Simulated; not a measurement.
# Br on Ti(0001): change of the work function

Wanted: Δφ(θ) for Br/Ti(0001), starting from the fcc site.

Program: an electronic-structure code. Level of theory: plane-wave DFT, PBE, built-in PAW. Results are calculated unless marked as measured.

### 1. The starting structure

The cell holds 4 atoms: 4 Ti. Cell: a = 2.950 Å, b = 2.950 Å, c = 25.027 Å, α = 90.0°, β = 90.0°, γ = 60.0°. Vacuum lies along c.

### 2. The clean slab

The bare slab comes first, as the zero from which every change is counted. The two lowest layers are held at bulk places and the upper ones relax. The dipole correction removes the false field that a one-sided slab makes across the periodic vacuum, so each face gets a flat vacuum level of its own.

input.yaml reads:

```yaml
crystal:
  lattice:
    - [2.95, 0.0, 0.0]
    - [1.475, 2.5547749412, 0.0]
    - [0.0, 0.0, 25.0269]
  atoms:
    - { symbol: Ti, position: [0.6666666667, 0.6666666667, 0.3596130564] }
    - { symbol: Ti, position: [0.0, 0.0, 0.4532043521] }
    - { symbol: Ti, position: [0.6666666667, 0.6666666667, 0.5467956479] }
    - { symbol: Ti, position: [0.0, 0.0, 0.6403869436] }
kpoints:
  mp_grid: { grid: [12, 12, 1] }
hamiltonian:
  xc: pbe
scf:
  occupations: { method: fermi_dirac, width: 0.1 }
  convergence: { dr2_threshold: 1.0e-08 }
efield:
  axis: 3
  dipole_correction: true
  ramp_position: 0.97
  ramp_width: 0.06
relax:
  f_tol: 0.02
  max_steps: 60
  constraints: [{ sites: [0, 1] }]
output:
  write_potential: true
  write_density: true
  volumetric_format: npy
```

On the command line:

```bash
$ dft run input.yaml --threads 4 --pin off --max-ram 16384MiB --backend cpu --events-out ev --progress --plain --runs-dir out
```

Numbers of over 12 decimals in the logs are rounded to 6 here.

The log of the run:

```text
Engine: dft, aarch64-unknown-linux-gnu
Pseudopotentials: kind: paw
Pseudopotential: Ti, paw, valence charge 12, recommended cutoff 420 eV (normal), Ti.paw
Functional definition: PBE
  parameter kappa = 0.804
  parameter beta = 0.066725
  exchange = pbe_x(kappa = kappa, mu = beta*pi^2/3)
  correlation = pbe_c(beta = beta)
Crystal: 4 atoms, lattice volume = 188.617 Å³
Basis set: ecut = 420 eV, 3611 PW (Γ), exchange–correlation on 40×40×360 points (8 copies of the dense FFT grid, shifted against one another)
Bands: 29, of which v1, the nominal top of the filled ones, is band 24 counted from 1 (23 counted from 0)
Symmetry: 6 space group operations
k-points: 19 of 144 (time reversal used)
Non-local potential: Ti, projectors of the file, l = 0: 3, l = 1: 2, l = 2: 3, l = 3: 1
PAW form: soft (Blöchl's): semilocal exchange-correlation on the pseudo side does not see the compensation charge
PAW one-centre angular grid: Ti, 590 points (default); XC on 64 Gauss nodes
Initial density: superposition of atomic densities (neutral atoms: chi_scale 0, normalization atom), corrected by the library's trained network
Initial wavefunctions: pseudopotential atomic-orbital guess
Functional: x = pbe(κ = 0.804, μ = 0.219515), c = pbe(β = 0.066725)
SCF iter   1: F=—  HF=-9996.827743 eV  |F-HF|=—  |Δ(HF+E_count)|=         —  Δρ=6.22e-3  dr2=3.89e-1  ethr=1.77e-3  p=0.000 e·Å  D=5.72e-14 V/Å  ΔV_dip=-0.00 eV  dr2_dipole=9.47e-6  V_vac-E_F(+/−)=4.09/4.09 eV  ⟨swp⟩=7.0  Hψ=5629  notcnv=0
efield: sawtooth ramp at fractional position 0.9700 (set: `efield.ramp_position`, or a place that a band, a saddle search or an elastic batch's reference lends), width 0.0600; the density the first Hamiltonian is built on has a dipole p = 0.000 e·Å; the dipole correction subtracts the counter field D = 5.72e-14 V/Å, which shifts the + side's vacuum level by -0.00 eV against the − side's; the planar-averaged density in the ramp window peaks in size at 3.0e-5 e/Å³
automatic band count: the SCF goes on with 34 bands, as 29 were too few: the levels above may hold too much charge
preconditioner: auto → LDOS  [metal: Δε(μ)=0.033 eV  Ē_g=2.762 eV  σ=0.100 eV  W_gap=0.08  n_scr=16 (ndim 8)  ℏωp=10.8 eV  f_vac=0.550  D(μ)=8.41/eV (n_scr^D=88)  β→1.0]
SCF iter   2: F=—  HF=-9996.820566 eV  |F-HF|=—  |Δ(HF+E_count)|=   7.18e-3  Δρ=2.07e-3  dr2=1.66e-2  ethr=8.11e-4  p=-0.000 e·Å  D=-3.83e-5 V/Å  ΔV_dip=0.00 eV  dr2_dipole=2.48e-6  V_vac-E_F(+/−)=4.36/4.36 eV  ⟨swp⟩=1.9  Hψ=850  notcnv=0
SCF iter   3: F=—  HF=-9996.820324 eV  |F-HF|=—  |Δ(HF+E_count)|=   2.43e-4  Δρ=7.15e-4  dr2=2.59e-3  ethr=3.45e-5  p=-0.000 e·Å  D=-4.47e-5 V/Å  ΔV_dip=0.00 eV  dr2_dipole=9.85e-8  V_vac-E_F(+/−)=4.36/4.36 eV  ⟨swp⟩=2.1  Hψ=828  notcnv=0
SCF iter   4: F=—  HF=-9996.820197 eV  |F-HF|=—  |Δ(HF+E_count)|=   1.27e-4  Δρ=1.83e-4  dr2=7.43e-5  ethr=5.40e-6  p=-0.000 e·Å  D=-7.22e-6 V/Å  ΔV_dip=0.00 eV  dr2_dipole=6.13e-7  V_vac-E_F(+/−)=4.39/4.39 eV  ⟨swp⟩=2.0  Hψ=788  notcnv=0
SCF iter   5: F=—  HF=-9996.820294 eV  |F-HF|=—  |Δ(HF+E_count)|=   9.74e-5  Δρ=1.05e-4  dr2=4.27e-5  ethr=1.55e-7  p=-0.000 e·Å  D=-6.02e-6 V/Å  ΔV_dip=0.00 eV  dr2_dipole=2.14e-9  V_vac-E_F(+/−)=4.40/4.40 eV  ⟨swp⟩=3.4  Hψ=1271  notcnv=0
SCF iter   6: F=—  HF=-9996.820299 eV  |F-HF|=—  |Δ(HF+E_count)|=   5.17e-6  Δρ=3.45e-5  dr2=6.91e-6  ethr=8.90e-8  p=0.000 e·Å  D=5.34e-6 V/Å  ΔV_dip=-0.00 eV  dr2_dipole=4.49e-12  V_vac-E_F(+/−)=4.41/4.41 eV  ⟨swp⟩=2.2  Hψ=859  notcnv=0
SCF iter   7: F=—  HF=-9996.820326 eV  |F-HF|=—  |Δ(HF+E_count)|=   2.63e-5  Δρ=9.73e-6  dr2=2.31e-7  ethr=1.44e-8  p=0.000 e·Å  D=4.34e-6 V/Å  ΔV_dip=-0.00 eV  dr2_dipole=2.61e-10  V_vac-E_F(+/−)=4.41/4.41 eV  ⟨swp⟩=1.5  Hψ=670  notcnv=0
SCF iter   8: F=—  HF=-9996.820326 eV  |F-HF|=—  |Δ(HF+E_count)|=   3.11e-7  Δρ=4.96e-6  dr2=7.05e-8  ethr=4.82e-10  p=0.000 e·Å  D=3.41e-6 V/Å  ΔV_dip=-0.00 eV  dr2_dipole=1.15e-11  V_vac-E_F(+/−)=4.41/4.41 eV  ⟨swp⟩=3.0  Hψ=1249  notcnv=0
SCF iter   9: F=-9996.820326 eV  HF=-9996.820326 eV  |F-HF|=4.66e-9  |Δ(HF+E_count)|=   1.10e-8  Δρ=1.31e-6  dr2=3.16e-9  ethr=2.08e-11  p=0.000 e·Å  D=1.86e-6 V/Å  ΔV_dip=-0.00 eV  dr2_dipole=2.64e-11  V_vac-E_F(+/−)=4.41/4.41 eV  ⟨swp⟩=7.9  Hψ=4145  notcnv=0
SCF 1 converged in 9 iterations: F = -9996.820326 eV  dr2 = 3.16e-9
  greatest PAW one-centre occupation: 0.999 electrons in one spin orbital (limit 2), on the Ti atom at site 2 (counted from 0), in its partial waves of l = 0
relax step   1: F+E_penalty+E_count = -9996.82032589 eV  Δ(F+E_penalty+E_count) = +0.000e0 eV  max|allowed force component| = 6.136e-1 eV/Å  Δτ_max = 0.0000 Å  (9 SCF iters, accepted)
Bands: 34, of which v1, the nominal top of the filled ones, is band 24 counted from 1 (23 counted from 0)
Initial density: handed on by an earlier stage of this run
Initial wavefunctions: those handed on with the density
SCF iter   1: F=—  HF=-9997.020719 eV  |F-HF|=—  |Δ(HF+E_count)|=         —  Δρ=1.54e-2  dr2=3.23e0  ethr=3.10e-3  p=0.000 e·Å  D=6.90e-7 V/Å  ΔV_dip=-0.00 eV  dr2_dipole=2.03e-1  V_vac-E_F(+/−)=4.45/4.45 eV  ⟨swp⟩=4.8  Hψ=1854  notcnv=0
efield: sawtooth ramp at fractional position 0.9700 (set: `efield.ramp_position`, or a place that a band, a saddle search or an elastic batch's reference lends), width 0.0600; the density the first Hamiltonian is built on has a dipole p = 0.000 e·Å; the dipole correction subtracts the counter field D = 6.90e-7 V/Å, which shifts the + side's vacuum level by -0.00 eV against the − side's; the planar-averaged density in the ramp window peaks in size at 8.7e-6 e/Å³
preconditioner: auto → LDOS  [metal: Δε(μ)=0.006 eV  Ē_g=2.864 eV  σ=0.100 eV  W_gap=0.02  n_scr=16 (ndim 8)  ℏωp=10.8 eV  f_vac=0.560  D(μ)=7.32/eV (n_scr^D=62)  β→1.0]
SCF iter   2: F=—  HF=-9996.896701 eV  |F-HF|=—  |Δ(HF+E_count)|=   1.24e-1  Δρ=7.26e-3  dr2=5.18e-1  ethr=3.10e-3  p=0.018 e·Å  D=1.74e-2 V/Å  ΔV_dip=-0.44 eV  dr2_dipole=8.81e-2  V_vac-E_F(+/−)=4.00/4.43 eV  ⟨swp⟩=2.1  Hψ=1128  notcnv=0
SCF iter   3: F=—  HF=-9996.864918 eV  |F-HF|=—  |Δ(HF+E_count)|=   3.18e-2  Δρ=2.42e-3  dr2=6.44e-2  ethr=1.08e-3  p=0.007 e·Å  D=6.93e-3 V/Å  ΔV_dip=-0.17 eV  dr2_dipole=1.04e-2  V_vac-E_F(+/−)=4.26/4.43 eV  ⟨swp⟩=2.1  Hψ=988  notcnv=0
SCF iter   4: F=—  HF=-9996.859779 eV  |F-HF|=—  |Δ(HF+E_count)|=   5.14e-3  Δρ=9.85e-4  dr2=8.07e-3  ethr=1.34e-4  p=0.007 e·Å  D=6.69e-3 V/Å  ΔV_dip=-0.17 eV  dr2_dipole=2.47e-3  V_vac-E_F(+/−)=4.26/4.43 eV  ⟨swp⟩=2.1  Hψ=974  notcnv=0
SCF iter   5: F=—  HF=-9996.859571 eV  |F-HF|=—  |Δ(HF+E_count)|=   2.08e-4  Δρ=1.72e-4  dr2=9.56e-5  ethr=1.68e-5  p=0.006 e·Å  D=5.68e-3 V/Å  ΔV_dip=-0.14 eV  dr2_dipole=1.68e-5  V_vac-E_F(+/−)=4.29/4.43 eV  ⟨swp⟩=1.9  Hψ=759  notcnv=0
SCF iter   6: F=—  HF=-9996.859598 eV  |F-HF|=—  |Δ(HF+E_count)|=   2.75e-5  Δρ=9.00e-5  dr2=6.59e-5  ethr=1.99e-7  p=0.005 e·Å  D=5.13e-3 V/Å  ΔV_dip=-0.13 eV  dr2_dipole=5.10e-6  V_vac-E_F(+/−)=4.30/4.43 eV  ⟨swp⟩=2.3  Hψ=888  notcnv=0
SCF iter   7: F=—  HF=-9996.859606 eV  |F-HF|=—  |Δ(HF+E_count)|=   8.13e-6  Δρ=5.04e-5  dr2=8.15e-6  ethr=1.37e-7  p=0.005 e·Å  D=4.68e-3 V/Å  ΔV_dip=-0.12 eV  dr2_dipole=1.85e-6  V_vac-E_F(+/−)=4.31/4.43 eV  ⟨swp⟩=1.7  Hψ=678  notcnv=0
SCF iter   8: F=—  HF=-9996.859637 eV  |F-HF|=—  |Δ(HF+E_count)|=   3.11e-5  Δρ=1.65e-5  dr2=1.25e-6  ethr=1.70e-8  p=0.005 e·Å  D=4.37e-3 V/Å  ΔV_dip=-0.11 eV  dr2_dipole=3.61e-8  V_vac-E_F(+/−)=4.32/4.43 eV  ⟨swp⟩=2.5  Hψ=1020  notcnv=0
SCF iter   9: F=—  HF=-9996.859637 eV  |F-HF|=—  |Δ(HF+E_count)|=   1.30e-7  Δρ=6.35e-6  dr2=1.45e-7  ethr=2.60e-9  p=0.004 e·Å  D=4.27e-3 V/Å  ΔV_dip=-0.11 eV  dr2_dipole=6.59e-9  V_vac-E_F(+/−)=4.32/4.43 eV  ⟨swp⟩=2.1  Hψ=814  notcnv=0
SCF iter  10: F=—  HF=-9996.859637 eV  |F-HF|=—  |Δ(HF+E_count)|=   2.23e-8  Δρ=1.77e-6  dr2=1.75e-8  ethr=3.01e-10  p=0.004 e·Å  D=4.25e-3 V/Å  ΔV_dip=-0.11 eV  dr2_dipole=1.63e-9  V_vac-E_F(+/−)=4.32/4.43 eV  ⟨swp⟩=2.6  Hψ=940  notcnv=0
SCF iter  11: F=-9996.859637 eV  HF=-9996.859637 eV  |F-HF|=8.57e-10  |Δ(HF+E_count)|=   7.38e-9  Δρ=6.03e-7  dr2=2.44e-9  ethr=2.08e-11  p=0.004 e·Å  D=4.24e-3 V/Å  ΔV_dip=-0.11 eV  dr2_dipole=4.98e-10  V_vac-E_F(+/−)=4.32/4.43 eV  ⟨swp⟩=9.3  Hψ=3722  notcnv=0
SCF 2 converged in 11 iterations: F = -9996.859637 eV  dr2 = 2.44e-9
  greatest PAW one-centre occupation: 0.999 electrons in one spin orbital (limit 2), on the Ti atom at site 1 (counted from 0), in its partial waves of l = 0
relax step   2: F+E_penalty+E_count = -9996.85963747 eV  Δ(F+E_penalty+E_count) = -3.931e-2 eV  max|allowed force component| = 4.318e-1 eV/Å  Δτ_max = 0.1956 Å  (11 SCF iters, accepted)
iter 1 solved again at ethr=1.59e-3 eV; its pass at ethr=3.10e-3 eV (dr2=7.66e-1 eV) is discarded
SCF iter   1: F=—  HF=-9996.908496 eV  |F-HF|=—  |Δ(HF+E_count)|=         —  Δρ=7.69e-3  dr2=8.62e-1  ethr=1.59e-3  p=0.004 e·Å  D=4.24e-3 V/Å  ΔV_dip=-0.11 eV  dr2_dipole=4.10e-2  V_vac-E_F(+/−)=4.31/4.42 eV  ⟨swp⟩=1.0  Hψ=2302  notcnv=0
efield: sawtooth ramp at fractional position 0.9700 (set: `efield.ramp_position`, or a place that a band, a saddle search or an elastic batch's reference lends), width 0.0600; the density the first Hamiltonian is built on has a dipole p = 0.004 e·Å; the dipole correction subtracts the counter field D = 4.24e-3 V/Å, which shifts the + side's vacuum level by -0.11 eV against the − side's; the planar-averaged density in the ramp window peaks in size at 7.3e-6 e/Å³
preconditioner: auto → LDOS  [metal: Δε(μ)=0.012 eV  Ē_g=2.791 eV  σ=0.100 eV  W_gap=0.03  n_scr=16 (ndim 8)  ℏωp=10.8 eV  f_vac=0.555  D(μ)=7.84/eV (n_scr^D=74)  β→1.0]
SCF iter   2: F=—  HF=-9996.881424 eV  |F-HF|=—  |Δ(HF+E_count)|=   2.71e-2  Δρ=3.90e-3  dr2=1.36e-1  ethr=1.59e-3  p=-0.001 e·Å  D=-1.03e-3 V/Å  ΔV_dip=0.03 eV  dr2_dipole=2.98e-5  V_vac-E_F(+/−)=4.46/4.44 eV  ⟨swp⟩=2.1  Hψ=803  notcnv=0
SCF iter   3: F=—  HF=-9996.876836 eV  |F-HF|=—  |Δ(HF+E_count)|=   4.59e-3  Δρ=1.02e-3  dr2=7.96e-3  ethr=2.84e-4  p=0.001 e·Å  D=1.33e-3 V/Å  ΔV_dip=-0.03 eV  dr2_dipole=4.47e-4  V_vac-E_F(+/−)=4.39/4.43 eV  ⟨swp⟩=2.0  Hψ=893  notcnv=0
SCF iter   4: F=—  HF=-9996.876294 eV  |F-HF|=—  |Δ(HF+E_count)|=   5.42e-4  Δρ=2.15e-4  dr2=1.88e-4  ethr=1.66e-5  p=0.001 e·Å  D=1.32e-3 V/Å  ΔV_dip=-0.03 eV  dr2_dipole=4.33e-5  V_vac-E_F(+/−)=4.39/4.43 eV  ⟨swp⟩=2.0  Hψ=779  notcnv=0
SCF iter   5: F=—  HF=-9996.876314 eV  |F-HF|=—  |Δ(HF+E_count)|=   2.03e-5  Δρ=8.59e-5  dr2=4.19e-5  ethr=3.92e-7  p=0.002 e·Å  D=1.54e-3 V/Å  ΔV_dip=-0.04 eV  dr2_dipole=6.00e-6  V_vac-E_F(+/−)=4.39/4.42 eV  ⟨swp⟩=2.3  Hψ=962  notcnv=0
SCF iter   6: F=—  HF=-9996.876353 eV  |F-HF|=—  |Δ(HF+E_count)|=   3.85e-5  Δρ=3.19e-5  dr2=6.27e-6  ethr=8.73e-8  p=0.002 e·Å  D=1.75e-3 V/Å  ΔV_dip=-0.04 eV  dr2_dipole=2.46e-7  V_vac-E_F(+/−)=4.38/4.42 eV  ⟨swp⟩=2.0  Hψ=789  notcnv=0
SCF iter   7: F=—  HF=-9996.876383 eV  |F-HF|=—  |Δ(HF+E_count)|=   3.04e-5  Δρ=1.32e-5  dr2=9.85e-7  ethr=1.31e-8  p=0.002 e·Å  D=1.88e-3 V/Å  ΔV_dip=-0.05 eV  dr2_dipole=1.33e-7  V_vac-E_F(+/−)=4.38/4.42 eV  ⟨swp⟩=2.1  Hψ=797  notcnv=0
SCF iter   8: F=—  HF=-9996.876384 eV  |F-HF|=—  |Δ(HF+E_count)|=   1.86e-7  Δρ=5.15e-6  dr2=2.26e-7  ethr=2.05e-9  p=0.002 e·Å  D=1.96e-3 V/Å  ΔV_dip=-0.05 eV  dr2_dipole=1.79e-8  V_vac-E_F(+/−)=4.37/4.42 eV  ⟨swp⟩=2.1  Hψ=829  notcnv=0
SCF iter   9: F=-9996.876384 eV  HF=-9996.876384 eV  |F-HF|=5.95e-9  |Δ(HF+E_count)|=   1.34e-8  Δρ=1.63e-6  dr2=7.68e-9  ethr=2.08e-11  p=0.002 e·Å  D=1.99e-3 V/Å  ΔV_dip=-0.05 eV  dr2_dipole=3.83e-10  V_vac-E_F(+/−)=4.37/4.42 eV  ⟨swp⟩=8.6  Hψ=4536  notcnv=0
SCF 3 converged in 9 iterations: F = -9996.876384 eV  dr2 = 7.68e-9
relax step   3: F+E_penalty+E_count = -9996.87638356 eV  Δ(F+E_penalty+E_count) = -1.675e-2 eV  max|allowed force component| = 1.190e-2 eV/Å  Δτ_max = 0.0899 Å  (9 SCF iters, accepted)
NSCF: frozen V_eff on 19 k-points
the band table was solved once a step of the walk had ended and its energy, with any forces and stress, was formed, with the checks that follow a solve (2893 applications of the Hamiltonian). They found nothing against the state; the energy, forces and stress were not computed again (output.eigenvalues in the input reference)
WARN: The input density's exchange-correlation potential varies sharply where the density is thin. Do not read a vacuum level from v_tot or v_xc, or from such a field of the output density. On a cell that repeats whose density bears no net charge and no dipole along the vacuum's axis use v_es (v_loc + v_h of the components); under efield.dipole_correction with no amplitude use v_es + v_field, which holds any external [...]
SCF converged after 9 iterations
Free energy (F): -9996.876384 eV
Harris-Foulkes:  -9996.876384 eV  (|F-HF|=5.95e-9)
Internal energy: -9996.623465 eV  (E = F + TS)
E sigma→0 (E₀):  -9996.749924 eV
Entropy (-TS):   -0.252919 eV (-63.230 meV/atom)
Fermi energy:    2.290332 eV
Dipole field:    D = 0.002018 V/Å  (p = 0.002104 e·Å, saw-weighted, corrected)
Work function:   Φ+ = 4.3729 eV   Φ− = 4.4234 eV
Levels:          The Fermi level and band energies are counted from a zero that moves with the ramp; work functions are not
--- Per-component energies (eV) ---
  E_band       = -1160.708086
  E_kinetic    = 1085.706683
  E_local      = -50168.131695  (includes V_loc(G=0)·N_el)
  E_nonlocal   = 34.277157
  E_hartree    = 24527.751569
  E_xc         = -386.964372
  E_vxc        = -483.802244  (∫ρ·V_xc dr)
  E_paw        = -4190.770097  (= ΣΔE_a)
  E_vpaw       = -684.249600  (= ΣTr[D̂ρ^β])
  E_aug_tail   = 0.000492  (compensation charges beyond the density's cutoff)
  E_efield     = 0.000002  (sawtooth field / dipole correction)
  E_vefield    = 0.000915  (∫n·V_field dr)
  E_ewald      = 19101.506797
  E_smearing   = -0.252919  (= −TS)
  E_closure    = -0.000000  (closes the sum)
  Σ components = -9996.876384   (vs F -9996.876384, Δ=0.00e0)
--- Forces (eV/Å), atoms counted from 1 ---
  atom   1  Ti     0.00000000     0.00000000     0.60717096
  atom   2  Ti     0.00000000    -0.00000000    -0.58698495
  atom   3  Ti     0.00000000     0.00000000    -0.00824482
  atom   4  Ti    -0.00000000    -0.00000000    -0.01190260
  max |Σ_I F_I| component: 3.86e-5 eV/Å
--- Band table (eV; the first three rows and the last of 19) ---
  k-point 0: bands = [... 20 lower, 2.0512, 2.2819, 2.7160, 2.7943, 2.9364, 2.9364, 3.0094, 3.0094, ... 6 higher]
  k-point 1: bands = [... 20 lower, 1.9894, 2.2496, 2.5399, 2.6448, 2.8456, 2.9373, 3.0405, 3.0898, ... 6 higher]
  k-point 2: bands = [... 20 lower, 1.7486, 2.0197, 2.1514, 2.4575, 2.5617, 2.7274, 3.0024, 3.2370, ... 6 higher]
  k-point 18: bands = [... 20 lower, 1.1279, 1.5089, 1.5929, 2.2386, 2.2466, 2.3803, 2.4174, 2.5706, ... 6 higher]
--- Relaxed structure (3 steps of the walk, 3 accepted, 0 SCFs on fresh bases) ---
  F+E_penalty+E_count = -9996.87638356 eV   max|allowed force component| = 1.190e-2 eV/Å
  atoms:
    - { symbol: Ti, position: [0.666667, 0.666667, 0.3596130564] }
    - { symbol: Ti, position: [0.0, 0.0, 0.4532043521] }
    - { symbol: Ti, position: [0.666667, 0.666667, 0.549513] }
    - { symbol: Ti, position: [0, 0, 0.636167] }
```

Wall time 9.6 s (4 threads of Arm Neoverse V1, shared host); peak memory 0.51 GiB.

Relaxation path:

```csv
step,energy less that of the first step (eV),largest force component (eV/Å)
1,0.0000,0.6136
2,-0.0393,0.4318
3,-0.0561,0.0119
```

The run keeps the 6 symmetry operations that it works with, so distortions that break them were not tested.

The atoms that moved most (Å):

```csv
atom,dx,dy,dz,length
Ti4,0.000,0.000,-0.106,0.106
Ti3,0.000,0.000,0.068,0.068
```

Final coordinates:

```cif
data_structure
_symmetry_space_group_name_H-M 'P 1'
_symmetry_Int_Tables_number 1
_cell_length_a 2.9500
_cell_length_b 2.9500
_cell_length_c 25.0269
_cell_angle_alpha 90.000
_cell_angle_beta 90.000
_cell_angle_gamma 60.000
_cell_volume 188.62
loop_
_atom_site_label
_atom_site_type_symbol
_atom_site_fract_x
_atom_site_fract_y
_atom_site_fract_z
_atom_site_occupancy
Ti1 Ti 0.66667 0.66667 0.35961 1
Ti2 Ti 0.00000 0.00000 0.45320 1
Ti3 Ti 0.66667 0.66667 0.54951 1
Ti4 Ti 0.00000 0.00000 0.63617 1
```

This step gave:

| Property | Result |
| --- | --- |
| energy at zero smearing | -9996.7499 eV |
| work function, upper face | 4.373 eV |
| work function, lower face | 4.423 eV |
| dipole along the normal | 0.002104 e·Å |
| step between the vacuum levels | -0.05051 eV |

Running mean over 2.342 Å of the planar mean; the ramp of the sawtooth is left out. Electron's electrostatic potential energy less the Fermi level against z:

```csv
z (Å),electron's electrostatic potential energy less the Fermi level (eV)
3.5,4.42
4.0,4.42
4.5,4.42
5.0,4.40
5.5,4.36
6.0,4.24
6.5,3.89
7.0,2.89
7.5,0.393
8.0,-3.13
8.5,-5.88
9.0,-6.74
9.5,-6.71
10.0,-6.59
10.5,-6.56
11.0,-6.58
11.5,-6.56
12.0,-6.38
12.5,-6.24
13.0,-6.32
13.5,-6.57
14.0,-6.94
14.5,-7.53
15.0,-7.68
15.5,-7.32
16.0,-6.81
16.5,-5.57
17.0,-2.61
17.5,0.849
18.0,3.07
18.5,3.92
19.0,4.22
19.5,4.32
20.0,4.36
20.5,4.37
21.0,4.37
21.5,4.37
```

The relaxation took 3 steps and lowered the energy by 0.056 eV; the largest force on the free atoms ends at 0.012 eV/Å.

The work function of the upper face is 4.37 eV.

(Part 1 of 4 ends here.)

[Logs are printed without paths, hosts, clocks, repeated set-up lines and the standing remarks that a program may print on its own settings, such as how far it seeks lower states.]

[Hosts, paths, dates, database ids (printed as entryN), source tags and the programs' standing remarks are cut or masked in the printed files.]

[Maps of the electrostatic potential energy from the program leave out the sawtooth potential of an applied field or a dipole correction, so their vacuum need not be flat; planar profiles and work functions include it.]
